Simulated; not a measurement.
# Br on Au(110): change of the work function

Aim: the work function of Au(110) at several coverages of Br (longbridge site), and the dipole that each adsorbate carries.

Program: an electronic-structure code. Level of theory: plane-wave DFT, PBE, built-in PAW, in the first sound run; inputs show where later runs differ. Results are calculated unless marked as measured.

## (1) The starting structure

The cell holds 5 atoms: 5 Au. Cell: a = 4.080 Å, b = 2.885 Å, c = 23.770 Å, α = 90.0°, β = 90.0°, γ = 90.0°. Vacuum lies along c.

## (2) The clean slab

The bare slab comes first, as the zero from which every change is counted. The two lowest layers are held at bulk places and the upper ones relax. The dipole correction removes the false field that a one-sided slab makes across the periodic vacuum, so each face gets a flat vacuum level of its own.

Input file input.yaml:

```yaml
crystal:
  lattice:
    - [4.08, 0.0, 0.0]
    - [0.0, 2.8849956672, 0.0]
    - [0.0, 0.0, 23.7699913345]
  atoms:
    - { symbol: Au, position: [0.0, 0.0, 0.3786286614] }
    - { symbol: Au, position: [0.5, 0.5, 0.4393143307] }
    - { symbol: Au, position: [0.0, 0.0, 0.5] }
    - { symbol: Au, position: [0.5, 0.5, 0.5606856693] }
    - { symbol: Au, position: [0.0, 0.0, 0.6213713386] }
kpoints:
  mp_grid: { grid: [7, 10, 1] }
hamiltonian:
  xc: pbe
scf:
  occupations: { method: fermi_dirac, width: 0.1 }
  convergence: { dr2_threshold: 1.0e-08 }
efield:
  axis: 3
  dipole_correction: true
  ramp_position: 0.97
  ramp_width: 0.06
relax:
  f_tol: 0.02
  max_steps: 60
  constraints: [{ sites: [0, 1] }]
output:
  write_potential: true
  write_density: true
  volumetric_format: npy
```

Run with:

```bash
$ dft run input.yaml --threads 4 --pin off --max-ram 12288MiB --backend cpu --events-out ev --progress --plain --runs-dir out
```

Numbers of over 12 decimals in the logs are rounded to 6 here.

What it wrote:

```text
Engine: dft, aarch64-unknown-linux-gnu
Pseudopotentials: kind: paw
Pseudopotential: Au, paw, valence charge 19, recommended cutoff 420 eV (normal), Au.paw
Functional definition: PBE
  parameter kappa = 0.804
  parameter beta = 0.066725
  exchange = pbe_x(kappa = kappa, mu = beta*pi^2/3)
  correlation = pbe_c(beta = beta)
Crystal: 5 atoms, lattice volume = 279.791 Å³
Basis set: ecut = 420 eV, 5463 PW (Γ), exchange–correlation on 60×40×320 points (8 copies of the dense FFT grid, shifted against one another)
Bands: 57, of which v1, the nominal top of the filled ones, is band 48 counted from 1 (47 counted from 0)
Symmetry: 4 space group operations
k-points: 24 of 70
Non-local potential: Au, projectors of the file, l = 0: 3, l = 1: 2, l = 2: 2, l = 3: 1
PAW form: soft (Blöchl's): semilocal exchange-correlation on the pseudo side does not see the compensation charge
PAW one-centre angular grid: Au, 590 points (default); XC on 64 Gauss nodes
Initial density: superposition of atomic densities (neutral atoms: chi_scale 0, normalization atom), corrected by the library's trained network
Initial wavefunctions: pseudopotential atomic-orbital guess
Functional: x = pbe(κ = 0.804, μ = 0.219515), c = pbe(β = 0.066725)
SCF iter   1: F=—  HF=-65745.242347 eV  |F-HF|=—  |Δ(HF+E_count)|=         —  Δρ=2.20e-3  dr2=1.01e-1  ethr=1.77e-3  p=0.000 e·Å  D=4.73e-14 V/Å  ΔV_dip=-0.00 eV  dr2_dipole=4.62e-8  V_vac-E_F(+/−)=4.69/4.69 eV  ⟨swp⟩=8.5  Hψ=5885  notcnv=0  defer=17
efield: sawtooth ramp at fractional position 0.9700 (set: `efield.ramp_position`, or a place that a band, a saddle search or an elastic batch's reference lends), width 0.0600; the density the first Hamiltonian is built on has a dipole p = 0.000 e·Å; the dipole correction subtracts the counter field D = 4.73e-14 V/Å, which shifts the + side's vacuum level by -0.00 eV against the − side's; the planar-averaged density in the ramp window peaks in size at 5.0e-6 e/Å³
preconditioner: auto → LDOS  [metal: Δε(μ)=0.060 eV  Ē_g=8.421 eV  σ=0.100 eV  W_gap=0.15  n_scr=52 (ndim 8)  ℏωp=16.5 eV  f_vac=0.631  D(μ)=1.71/eV (n_scr^D=6)  β→1.0]
SCF iter   2: F=—  HF=-65745.252302 eV  |F-HF|=—  |Δ(HF+E_count)|=   9.96e-3  Δρ=2.29e-3  dr2=4.74e-2  ethr=1.06e-4  p=-0.000 e·Å  D=-2.97e-5 V/Å  ΔV_dip=0.00 eV  dr2_dipole=9.20e-8  V_vac-E_F(+/−)=5.08/5.08 eV  ⟨swp⟩=2.6  Hψ=2728  notcnv=0  defer=55
SCF iter   3: F=—  HF=-65745.243536 eV  |F-HF|=—  |Δ(HF+E_count)|=   8.77e-3  Δρ=3.53e-4  dr2=2.35e-4  ethr=4.99e-5  p=-0.000 e·Å  D=-1.08e-5 V/Å  ΔV_dip=0.00 eV  dr2_dipole=1.53e-8  V_vac-E_F(+/−)=5.00/5.00 eV  ⟨swp⟩=2.0  Hψ=2070  notcnv=0  defer=55
SCF iter   4: F=—  HF=-65745.243530 eV  |F-HF|=—  |Δ(HF+E_count)|=   5.59e-6  Δρ=1.24e-4  dr2=4.41e-5  ethr=2.47e-7  p=-0.000 e·Å  D=-2.84e-6 V/Å  ΔV_dip=0.00 eV  dr2_dipole=1.33e-9  V_vac-E_F(+/−)=5.01/5.01 eV  ⟨swp⟩=3.5  Hψ=2949  notcnv=0  defer=55
SCF iter   5: F=—  HF=-65745.243545 eV  |F-HF|=—  |Δ(HF+E_count)|=   1.44e-5  Δρ=3.32e-5  dr2=3.75e-6  ethr=4.64e-8  p=-0.000 e·Å  D=-2.44e-7 V/Å  ΔV_dip=0.00 eV  dr2_dipole=5.65e-11  V_vac-E_F(+/−)=5.01/5.01 eV  ⟨swp⟩=2.0  Hψ=1975  notcnv=0  defer=55
SCF iter   6: F=—  HF=-65745.243573 eV  |F-HF|=—  |Δ(HF+E_count)|=   2.80e-5  Δρ=9.32e-6  dr2=2.35e-7  ethr=3.95e-9  p=-0.000 e·Å  D=-7.64e-8 V/Å  ΔV_dip=0.00 eV  dr2_dipole=8.48e-12  V_vac-E_F(+/−)=5.01/5.01 eV  ⟨swp⟩=2.3  Hψ=2263  notcnv=0  defer=54
SCF iter   7: F=—  HF=-65745.243573 eV  |F-HF|=—  |Δ(HF+E_count)|=   3.52e-7  Δρ=3.52e-6  dr2=6.05e-8  ethr=2.47e-10  p=-0.000 e·Å  D=-2.02e-9 V/Å  ΔV_dip=0.00 eV  dr2_dipole=1.40e-13  V_vac-E_F(+/−)=5.01/5.01 eV  ⟨swp⟩=3.1  Hψ=2646  notcnv=0  defer=54
SCF iter   8: F=-65745.243573 eV  HF=-65745.243573 eV  |F-HF|=2.29e-8  |Δ(HF+E_count)|=   8.99e-9  Δρ=8.33e-7  dr2=1.68e-9  ethr=1.05e-11  p=-0.000 e·Å  D=-5.68e-9 V/Å  ΔV_dip=0.00 eV  dr2_dipole=3.27e-14  V_vac-E_F(+/−)=5.01/5.01 eV  ⟨swp⟩=8.2  Hψ=9797  notcnv=0
SCF 1 converged in 8 iterations: F = -65745.243573 eV  dr2 = 1.68e-9
  greatest PAW one-centre occupation: 1.000 electrons in one spin orbital (limit 2), on the Au atom at site 1 (counted from 0), in its partial waves of l = 0
relax step   1: F+E_penalty+E_count = -65745.24357306 eV  Δ(F+E_penalty+E_count) = +0.000e0 eV  max|allowed force component| = 7.127e-1 eV/Å  Δτ_max = 0.0000 Å  (8 SCF iters, accepted)
Initial density: handed on by an earlier stage of this run
Initial wavefunctions: those handed on with the density
iter 1 solved again at ethr=7.04e-5 eV; its pass at ethr=3.10e-3 eV (dr2=6.69e-2 eV) is discarded
SCF iter   1: F=—  HF=-65745.333863 eV  |F-HF|=—  |Δ(HF+E_count)|=         —  Δρ=4.79e-3  dr2=6.70e-2  ethr=7.04e-5  p=0.000 e·Å  D=1.40e-6 V/Å  ΔV_dip=-0.00 eV  dr2_dipole=3.83e-3  V_vac-E_F(+/−)=5.04/5.04 eV  ⟨swp⟩=1.9  Hψ=5565  notcnv=0  defer=54
efield: sawtooth ramp at fractional position 0.9700 (set: `efield.ramp_position`, or a place that a band, a saddle search or an elastic batch's reference lends), width 0.0600; the density the first Hamiltonian is built on has a dipole p = 0.000 e·Å; the dipole correction subtracts the counter field D = 1.40e-6 V/Å, which shifts the + side's vacuum level by -0.00 eV against the − side's; the planar-averaged density in the ramp window peaks in size at 3.7e-6 e/Å³
preconditioner: auto → LDOS  [metal: Δε(μ)=0.143 eV  Ē_g=8.448 eV  σ=0.100 eV  W_gap=0.31  n_scr=52 (ndim 8)  ℏωp=16.5 eV  f_vac=0.627  D(μ)=1.65/eV (n_scr^D=6)  β→1.0]
SCF iter   2: F=—  HF=-65745.336024 eV  |F-HF|=—  |Δ(HF+E_count)|=   2.16e-3  Δρ=3.09e-3  dr2=7.97e-2  ethr=7.04e-5  p=0.006 e·Å  D=4.05e-3 V/Å  ΔV_dip=-0.10 eV  dr2_dipole=9.17e-3  V_vac-E_F(+/−)=4.90/5.00 eV  ⟨swp⟩=2.1  Hψ=2467  notcnv=0  defer=54
SCF iter   3: F=—  HF=-65745.319582 eV  |F-HF|=—  |Δ(HF+E_count)|=   1.64e-2  Δρ=6.29e-4  dr2=1.22e-3  ethr=7.04e-5  p=0.000 e·Å  D=1.75e-5 V/Å  ΔV_dip=-0.00 eV  dr2_dipole=4.68e-5  V_vac-E_F(+/−)=5.01/5.01 eV  ⟨swp⟩=2.1  Hψ=2129  notcnv=0  defer=54
SCF iter   4: F=—  HF=-65745.319395 eV  |F-HF|=—  |Δ(HF+E_count)|=   1.87e-4  Δρ=2.40e-4  dr2=2.26e-4  ethr=1.28e-6  p=0.000 e·Å  D=2.10e-4 V/Å  ΔV_dip=-0.00 eV  dr2_dipole=5.38e-6  V_vac-E_F(+/−)=4.99/5.00 eV  ⟨swp⟩=3.0  Hψ=2765  notcnv=0  defer=54
SCF iter   5: F=—  HF=-65745.319344 eV  |F-HF|=—  |Δ(HF+E_count)|=   5.11e-5  Δρ=7.34e-5  dr2=2.07e-5  ethr=2.38e-7  p=0.000 e·Å  D=6.97e-5 V/Å  ΔV_dip=-0.00 eV  dr2_dipole=1.16e-6  V_vac-E_F(+/−)=5.00/5.00 eV  ⟨swp⟩=2.0  Hψ=1946  notcnv=0  defer=54
[...]
SCF iter   2: F=—  HF=-65745.326582 eV  |F-HF|=—  |Δ(HF+E_count)|=   7.06e-4  Δρ=1.27e-3  dr2=1.19e-2  ethr=9.07e-6  p=0.005 e·Å  D=3.01e-3 V/Å  ΔV_dip=-0.07 eV  dr2_dipole=2.15e-3  V_vac-E_F(+/−)=4.94/5.01 eV  ⟨swp⟩=2.2  Hψ=2654  notcnv=0  defer=57
SCF iter   3: F=—  HF=-65745.324175 eV  |F-HF|=—  |Δ(HF+E_count)|=   2.41e-3  Δρ=2.21e-4  dr2=2.03e-4  ethr=9.07e-6  p=0.001 e·Å  D=5.97e-4 V/Å  ΔV_dip=-0.01 eV  dr2_dipole=3.32e-5  V_vac-E_F(+/−)=4.99/5.01 eV  ⟨swp⟩=2.0  Hψ=2128  notcnv=0  defer=57
SCF iter   4: F=—  HF=-65745.324152 eV  |F-HF|=—  |Δ(HF+E_count)|=   2.26e-5  Δρ=9.30e-5  dr2=4.28e-5  ethr=2.13e-7  p=0.001 e·Å  D=5.29e-4 V/Å  ΔV_dip=-0.01 eV  dr2_dipole=4.82e-6  V_vac-E_F(+/−)=4.99/5.00 eV  ⟨swp⟩=3.4  Hψ=2750  notcnv=0  defer=57
SCF iter   5: F=—  HF=-65745.324168 eV  |F-HF|=—  |Δ(HF+E_count)|=   1.57e-5  Δρ=3.19e-5  dr2=4.61e-6  ethr=4.50e-8  p=0.001 e·Å  D=4.33e-4 V/Å  ΔV_dip=-0.01 eV  dr2_dipole=7.37e-7  V_vac-E_F(+/−)=4.99/5.00 eV  ⟨swp⟩=2.0  Hψ=1904  notcnv=0  defer=57
SCF iter   6: F=—  HF=-65745.324202 eV  |F-HF|=—  |Δ(HF+E_count)|=   3.40e-5  Δρ=5.25e-6  dr2=1.64e-7  ethr=4.85e-9  p=0.001 e·Å  D=3.77e-4 V/Å  ΔV_dip=-0.01 eV  dr2_dipole=6.42e-9  V_vac-E_F(+/−)=5.00/5.00 eV  ⟨swp⟩=2.0  Hψ=2051  notcnv=0  defer=57
SCF iter   7: F=-65745.324202 eV  HF=-65745.324202 eV  |F-HF|=5.03e-8  |Δ(HF+E_count)|=   7.01e-8  Δρ=1.71e-6  dr2=8.09e-9  ethr=1.05e-11  p=0.001 e·Å  D=3.77e-4 V/Å  ΔV_dip=-0.01 eV  dr2_dipole=5.46e-10  V_vac-E_F(+/−)=5.00/5.00 eV  ⟨swp⟩=8.8  Hψ=10527  notcnv=0
SCF 3 converged in 7 iterations: F = -65745.324202 eV  dr2 = 8.09e-9
relax step   3: F+E_penalty+E_count = -65745.32420190 eV  Δ(F+E_penalty+E_count) = -4.853e-3 eV  max|allowed force component| = 2.953e-2 eV/Å  Δτ_max = 0.0500 Å  (7 SCF iters, accepted)
SCF iter   1: F=—  HF=-65745.324587 eV  |F-HF|=—  |Δ(HF+E_count)|=         —  Δρ=4.03e-4  dr2=5.17e-4  ethr=5.89e-6  p=0.001 e·Å  D=3.77e-4 V/Å  ΔV_dip=-0.01 eV  dr2_dipole=5.29e-5  V_vac-E_F(+/−)=5.00/5.01 eV  ⟨swp⟩=3.2  Hψ=3168  notcnv=0  defer=57
efield: sawtooth ramp at fractional position 0.9700 (set: `efield.ramp_position`, or a place that a band, a saddle search or an elastic batch's reference lends), width 0.0600; the density the first Hamiltonian is built on has a dipole p = 0.001 e·Å; the dipole correction subtracts the counter field D = 3.77e-4 V/Å, which shifts the + side's vacuum level by -0.01 eV against the − side's; the planar-averaged density in the ramp window peaks in size at 7.7e-6 e/Å³
preconditioner: auto → LDOS  [metal: Δε(μ)=0.211 eV  Ē_g=8.392 eV  σ=0.100 eV  W_gap=0.43  n_scr=52 (ndim 8)  ℏωp=16.5 eV  f_vac=0.624  D(μ)=1.63/eV (n_scr^D=6)  β→1.0]
SCF iter   2: F=—  HF=-65745.324624 eV  |F-HF|=—  |Δ(HF+E_count)|=   3.71e-5  Δρ=3.30e-4  dr2=7.19e-4  ethr=5.44e-7  p=0.002 e·Å  D=1.19e-3 V/Å  ΔV_dip=-0.03 eV  dr2_dipole=1.16e-4  V_vac-E_F(+/−)=4.98/5.01 eV  ⟨swp⟩=2.6  Hψ=2923  notcnv=0  defer=57
SCF iter   3: F=—  HF=-65745.324473 eV  |F-HF|=—  |Δ(HF+E_count)|=   1.52e-4  Δρ=6.71e-5  dr2=1.87e-5  ethr=5.44e-7  p=0.001 e·Å  D=4.76e-4 V/Å  ΔV_dip=-0.01 eV  dr2_dipole=7.72e-7  V_vac-E_F(+/−)=5.00/5.01 eV  ⟨swp⟩=2.0  Hψ=2190  notcnv=0  defer=57
SCF iter   4: F=—  HF=-65745.324481 eV  |F-HF|=—  |Δ(HF+E_count)|=   8.66e-6  Δρ=2.63e-5  dr2=2.72e-6  ethr=1.97e-8  p=0.001 e·Å  D=5.27e-4 V/Å  ΔV_dip=-0.01 eV  dr2_dipole=3.66e-8  V_vac-E_F(+/−)=4.99/5.01 eV  ⟨swp⟩=2.8  Hψ=2529  notcnv=0  defer=57
SCF iter   5: F=—  HF=-65745.324502 eV  |F-HF|=—  |Δ(HF+E_count)|=   2.06e-5  Δρ=6.76e-6  dr2=1.63e-7  ethr=2.86e-9  p=0.001 e·Å  D=5.12e-4 V/Å  ΔV_dip=-0.01 eV  dr2_dipole=1.26e-8  V_vac-E_F(+/−)=4.99/5.01 eV  ⟨swp⟩=2.1  Hψ=1977  notcnv=0  defer=57
SCF iter   6: F=—  HF=-65745.324502 eV  |F-HF|=—  |Δ(HF+E_count)|=   7.76e-9  Δρ=1.32e-6  dr2=1.02e-8  ethr=1.71e-10  p=0.001 e·Å  D=5.03e-4 V/Å  ΔV_dip=-0.01 eV  dr2_dipole=8.11e-10  V_vac-E_F(+/−)=4.99/5.01 eV  ⟨swp⟩=2.0  Hψ=2319  notcnv=0  defer=57
SCF iter   7: F=-65745.324502 eV  HF=-65745.324502 eV  |F-HF|=4.28e-9  |Δ(HF+E_count)|=   6.81e-9  Δρ=3.68e-7  dr2=3.89e-10  ethr=1.05e-11  p=0.001 e·Å  D=5.03e-4 V/Å  ΔV_dip=-0.01 eV  dr2_dipole=5.80e-14  V_vac-E_F(+/−)=4.99/5.01 eV  ⟨swp⟩=9.8  Hψ=9065  notcnv=0
SCF 4 converged in 7 iterations: F = -65745.324502 eV  dr2 = 3.89e-10
relax step   4: F+E_penalty+E_count = -65745.32450200 eV  Δ(F+E_penalty+E_count) = -3.001e-4 eV  max|allowed force component| = 2.393e-3 eV/Å  Δτ_max = 0.0142 Å  (7 SCF iters, accepted)
NSCF: frozen V_eff on 24 k-points
the band table was solved once a step of the walk had ended and its energy, with any forces and stress, was formed, with the checks that follow a solve (7534 applications of the Hamiltonian). They found nothing against the state; the energy, forces and stress were not computed again (output.eigenvalues in the input reference)
WARN: The output density's exchange-correlation potential varies sharply where the density is thin. Do not read a vacuum level from v_tot or v_xc, or from such a field of the output density. On a cell that repeats whose density bears no net charge and no dipole along the vacuum's axis use v_es (v_loc + v_h of the components); under efield.dipole_correction with no amplitude use v_es + v_field, which holds any externa [...]
SCF converged after 7 iterations
Free energy (F): -65745.324502 eV
Harris-Foulkes:  -65745.324502 eV  (|F-HF|=4.28e-9)
Internal energy: -65745.271840 eV  (E = F + TS)
E sigma→0 (E₀):  -65745.298171 eV
Entropy (-TS):   -0.052662 eV (-10.532 meV/atom)
Fermi energy:    2.730034 eV
Dipole field:    D = 0.000503 V/Å  (p = 0.000777 e·Å, saw-weighted, corrected)
Work function:   Φ+ = 4.9946 eV   Φ− = 5.0066 eV
Levels:          The Fermi level and band energies are counted from a zero that moves with the ramp; work functions are not
--- Per-component energies (eV) ---
  E_band       = -2684.778231
  E_kinetic    = 3020.743951
  E_local      = -138905.064595  (includes V_loc(G=0)·N_el)
  E_nonlocal   = 372.630086
  E_hartree    = 68003.824534
  E_xc         = -1135.975125
  E_vxc        = -1370.313983  (∫ρ·V_xc dr)
  E_paw        = -48534.927066  (= ΣΔE_a)
  E_vpaw       = -1810.424327  (= ΣTr[D̂ρ^β])
  E_aug_tail   = 0.007224  (compensation charges beyond the density's cutoff)
  E_efield     = 0.000000  (sawtooth field / dipole correction)
  E_vefield    = -0.004789  (∫n·V_field dr)
  E_ewald      = 51433.489151
  E_smearing   = -0.052662  (= −TS)
  E_closure    = 0.000000  (closes the sum)
  Σ components = -65745.324502   (vs F -65745.324502, Δ=0.00e0)
--- Forces (eV/Å), atoms counted from 1 ---
  atom   1  Au    -0.00000000     0.00000000     0.18655856
  atom   2  Au    -0.00000000    -0.00000000    -0.18787524
  atom   3  Au     0.00000000     0.00000000     0.00194427
  atom   4  Au     0.00000000     0.00000000    -0.00239306
  atom   5  Au     0.00000000    -0.00000000     0.00175297
  max |Σ_I F_I| component: 1.25e-5 eV/Å
--- Band table (eV; the first three rows and the last of 24) ---
  k-point 0: bands = [... 44 lower, 0.8018, 0.9628, 1.2044, 1.2939, 3.1271, 5.4980, 5.8614, 7.4091, ... 5 higher]
  k-point 1: bands = [... 44 lower, 0.7056, 0.9612, 1.1396, 1.3978, 3.3806, 6.0827, 6.0838, 7.6054, ... 5 higher]
  k-point 2: bands = [... 44 lower, 0.6437, 0.8886, 1.2110, 1.7069, 4.0386, 6.6441, 7.4765, 8.0798, ... 5 higher]
  k-point 23: bands = [... 44 lower, 1.1267, 3.3414, 3.5457, 5.5369, 5.6203, 6.2326, 6.3159, 6.6006, ... 5 higher]
--- Relaxed structure (4 steps of the walk, 4 accepted, 0 SCFs on fresh bases) ---
  F+E_penalty+E_count = -65745.32450200 eV   max|allowed force component| = 2.393e-3 eV/Å
  atoms:
    - { symbol: Au, position: [0.0, 0.0, 0.3786286614] }
    - { symbol: Au, position: [0.5, 0.500000, 0.439314] }
    - { symbol: Au, position: [0, 0, 0.504071] }
    - { symbol: Au, position: [0.5, 0.500000, 0.570835] }
    - { symbol: Au, position: [0, 0, 0.628253] }
```

The job ended after 35 s (4 threads of Arm Neoverse V1, shared host; peak memory 0.74 GiB).

Step by step:

```tsv
step	energy less that of the first step (eV)	largest force component (eV/Å)
1	0.0000	0.7127
2	-0.0758	0.0951
3	-0.0806	0.0295
4	-0.0809	0.0024
```

Forces are held to the 4 operations that the run works with; a distortion that breaks them can't arise in this run.

The atoms that moved most (Å):

```tsv
atom	dx	dy	dz	length
Au4	0.000	0.000	0.241	0.241
Au5	0.000	0.000	0.164	0.164
Au3	0.000	0.000	0.097	0.097
```

The relaxed structure:

```xyz
5
Lattice="4.0800 0.0000 0.0000 0.0000 2.8850 0.0000 0.0000 0.0000 23.7700" Properties=species:S:1:pos:R:3
Au    0.0000    0.0000    9.0000
Au    2.0400    1.4425   10.4425
Au    0.0000    0.0000   11.9818
Au    2.0400    1.4425   13.5687
Au    0.0000    0.0000   14.9336
```

Numbers from this step:

| Property | Result |
| --- | --- |
| energy at zero smearing | -65745.2982 eV |
| work function, upper face | 4.995 eV |
| dipole along the normal | 7.77e-4 e·Å |

Running mean over 1.442 Å of the planar mean; the ramp of the sawtooth is left out. The electron's electrostatic potential energy less the Fermi level by z:

```tsv
z (Å)	electron's electrostatic potential energy less the Fermi level (eV)
3	5.01
4	5.01
5	5.01
6	4.99
7	4.74
8	0.740
9	-6.98
10	-8.25
11	-7.71
12	-7.77
13	-7.39
14	-8.87
15	-7.03
16	1.25
17	4.77
18	4.98
19	4.99
20	4.99
```

The relaxation took 4 steps and lowered the energy by 0.081 eV; the largest force on the free atoms ends at 0.0024 eV/Å.

The work function of the upper face is 4.99 eV.

(Part 1 of 5 ends here.)

[Logs are printed without paths, hosts, clocks, repeated set-up lines and the standing remarks that a program may print on its own settings, such as how far it seeks lower states.]

[Hosts, paths, dates, database ids (printed as entryN), source tags and the programs' standing remarks are cut or masked in the printed files.]

[Maps of the electrostatic potential energy from the program leave out the sawtooth potential of an applied field or a dipole correction, so their vacuum need not be flat; planar profiles and work functions include it.]
